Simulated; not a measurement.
# SnSe2 monolayer (2H): energy less the reference against strain, fitted and tested on a withheld row

System: SnSe2 monolayer (2H), 1 Sn and 2 Se in the cell. From the study “SnSe2 monolayer (2H): modes against biaxial strain in the plane of the sheet”.

Method: DFT PBE, scalar-relativistic, plane waves, PAW; PAW set soft_1. Settings shared by all rows: cutoff 420 eV, Gaussian occupations, smearing width 0.1 eV. Spin-orbit coupling is left out, which can matter for the heavy elements here. The starting cell was built on a prototype and not taken from a measurement. Only the zone centre was solved, so an instability at another wavevector cannot show here.

Energies are extrapolated to zero smearing, and E0 is that at rest; imaginary frequencies occur in the series; the cell is clamped and the atoms are relaxed; all runs use 12×12×1 k points and Gaussian smearing of 0.1 eV.

Results; the value marked ? is withheld:

```
strain (%)  energy less the reference (meV/atom)
        -3                                 22.70
        -2                                  9.92
        -1                                  2.48
         0                                  0.00
         1                                  2.21
         2                                  8.81
         3                                 19.53
         4                                 34.09
         5                                     ?
```

**Question.** What energy less the reference should the row at strain = 5 % hold? Fit a suitable law to the other rows.

**Law.** Counted from rest, the energy starts with the square of the strain, and a cubic term holds the first anharmonic part. In symbols, E = c2 x² + c3 x³, x in %, with energy less the reference in meV/atom.

**Fit.** Least squares on 7 rows gives c2 = 2.3517 and c3 = -0.056498.

```
strain (%)  computed     fit  computed − fit
        -3     22.70  22.691           0.009
        -2      9.92   9.859           0.061
        -1      2.48   2.408           0.072
         1      2.21   2.295          -0.085
         2      8.81   8.955          -0.145
         3     19.53  19.640          -0.110
         4     34.09  34.011           0.079
```

The cubic term is negative, so stretching costs less than compression of the same size.

**Prediction.** At strain = 5 % the law predicts 51.730 meV/atom. The computed value is 52.12 meV/atom, 0.390 above the prediction. The row lies beyond the fitted rows, so this is an extrapolation. The miss is 4.4 times the rms residual of the fit, 0.089.

Measured cost of this study's runs, whether or not they are used above (PBE, SnSe2, 3 atoms, cutoff 420 eV), all on 4 threads of Arm Neoverse V1, shared host:

| run | k-mesh | runs | wall time |
| --- | --- | --- | --- |
| cell relaxation | 6×6×1 | 1 | 14 s |
| cell relaxation | 12×12×1 | 2 | 24 to 27 s each |
| DFPT phonons | 12×12×1 | 9 | 99 s to 1.9 min each |
| relaxation of atoms | 12×12×1 | 8 | 20 to 25 s each |

[Logs are printed without paths, hosts, clocks, repeated set-up lines and the standing remarks that a program may print on its own settings, such as how far it seeks lower states.]

[Hosts, paths, dates, database ids (printed as entryN), source tags and the programs' standing remarks are cut or masked in the printed files.]
